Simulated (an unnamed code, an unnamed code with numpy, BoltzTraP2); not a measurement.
# Sr2SeO (invented, started as CuAu-ordered zincblende): Seebeck coefficient, 600 K against p-type doping, fitted and tested on a withheld row

System: Sr2SeO (invented, started as CuAu-ordered zincblende), 1 O, 1 Se and 2 Sr in the cell, space group P4/mmm. Cell as run: a = 4.833, b = 4.833, c = 4.057 Å, angles 90.0, 90.0, 90.0°, 4 atoms. From the study “Band extrema and thermoelectric coefficients of Sr2SeO (invented, started as CuAu-ordered zincblende)”.

Method: DFT LDA, scalar-relativistic, plane waves, PAW (unnamed code). Settings shared by all rows: cutoff 420 eV. Semilocal functionals usually give gaps that are too small, and light masses that are too light along with them. Spin–orbit coupling is left out, which can shift and split bands of the heavier elements. The structure was built on a prototype and is not known to exist; its stability against other structures was not tested.

Boltzmann transport in rigid bands with a constant relaxation time, without phonon drag. Mean of the diagonal.

Computed values, one withheld:

```csv
p-type doping (cm⁻³),"Seebeck coefficient, 600 K (μV/K)"
1.000e17,991.9
1.000e18,793.5
3.000e18,?
1.000e19,595.3
3.000e19,501.0
1.000e20,398.5
3.000e20,306.8
1.000e21,210.0
```

**Question.** Choose a law, fit it, and give the withheld Seebeck coefficient, 600 K (p-type doping = 3.000e18 cm⁻³).

**Law.** For a non-degenerate semiconductor the Seebeck coefficient moves by (k/e) ln 10 = 198 μV/K for each decade of carriers, a straight line in log10 n. Only rows with |S| over 200 μV/K (a picked bound, near the onset of degeneracy) and past any maximum of |S| are used. In symbols, S = c0 + c1 log10 n, with Seebeck coefficient, 600 K in μV/K.

**Fit.** Least squares on 7 rows: the means are 19.2791 for log10 n and 542.429 for the value; the sums about the means are Sxx = 11.8636 and Sxy = -2326.58. So c1 = Sxy/Sxx = -196.111 and c0 = 542.429 − c1 × 19.2791 = 4323.28.

```csv
p-type doping (cm⁻³),log10 n,computed,fit,computed − fit
1.000e17,17,991.9,989.39,2.51
1.000e18,18,793.5,793.28,0.22
1.000e19,19,595.3,597.17,-1.87
3.000e19,19.477,501.0,503.63,-2.63
1.000e20,20,398.5,401.06,-2.56
3.000e20,20.477,306.8,307.52,-0.72
1.000e21,21,210.0,204.95,5.05
```

The slope is -196 μV/K a decade, 99 % of the non-degenerate 198.

**Prediction.** At p-type doping = 3.000e18 cm⁻³, log10 n = 18.477, so the law predicts 699.74 μV/K. The computed value is 698.9 μV/K, 0.84 below the prediction (0.1 % of it). The row lies between fitted rows, so this is an interpolation. The miss is smaller than the rms residual of the fit, 2.65.

Wall times in the study that this comes from, which may hold more runs than are used here (unnamed code, LDA, Sr2SeO, 4 atoms, cutoff 420 eV), all on 2 threads of Intel Xeon Platinum 8559C (Emerald Rapids), shared host:

| run | k-mesh | dense mesh | runs | wall time |
| --- | --- | --- | --- | --- |
| SCF | 4×4×4 | – | 1 | 2.3 s |
| cell relaxation | 4×4×4 | – | 1 | 13 s |
| cell relaxation | 6×6×6 | – | 1 | 1.7 min |
| cell relaxation | 6×6×8 | – | 2 | 9.3 to 27 s each |
| SCF, dense-mesh levels and bands, from a saved state | 6×6×8 | 12×12×14 | 1 | 18 s |
| SCF and states at listed k-points, from a saved state | 6×6×8 | – | 1 | 17 s |

[Launcher and loader lines and one remark on files are left out of these logs.]

[Logs are printed without paths, hosts, clocks, repeated set-up lines and the standing remarks that a program may print on its own settings, such as how far it seeks lower states.]

[Hosts, paths, dates, database ids (printed as entryN), source tags and the programs' standing remarks are cut or masked in the printed files.]
